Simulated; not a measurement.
Entries from a set of simulations; values are calculated unless marked as measured.

## NaHfAl3: relaxing a made-up structure

Symmetry: I-4m2, No. 119, tetragonal system. The conventional cell has a = 4.026 Å, b = 4.026 Å, c = 12.219 Å, α = 90.00°, β = 90.00°, γ = 90.00°. Nearest to Hf lie 8 Al at 3.09 Å. Nearest to Al lie 4 Al at 2.73 Å and 4 Na at 2.85 Å. Nearest to Al lie 3 Al at 2.41 to 2.73 Å and 2 Na at 2.73 Å and 4 Hf at 3.09 Å. Nearest to Na lie 8 Al at 2.73 to 2.85 Å. Farther neighbours are not listed.

- method: DFT, PBE, plane-wave PAW, files of the set soft_1, scalar-relativistic, no spin, cell and ions relaxed at zero pressure; PAW set soft_1
- program: unnamed code
- settings: cutoff 420 eV, 9×9×9 k-mesh, Fermi-Dirac occupations, smearing width 0.05 eV, PAW set soft 1
- cost: 1 run, 54 s in all on 4 threads of Arm Neoverse V1, shared host (the runs of this entry)
- notes: Spin-orbit coupling is left out, which can matter for elements this heavy.
- space group, relaxed: I-4m2
- conventional cell: a = 4.026, b = 4.026, c = 12.219 Å; α = 90.0°, β = 90.0°, γ = 90.0°
- volume per atom: 19.80 Å³ (guess 21.40)

NaHfAl3 relaxes to I-4m2 with a = 4.026, b = 4.026 and c = 12.219 Å. The guessed volume was 8 % too large.

[Hosts, paths, dates, database ids (printed as entryN), source tags and the programs' standing remarks are cut or masked in the printed files.]
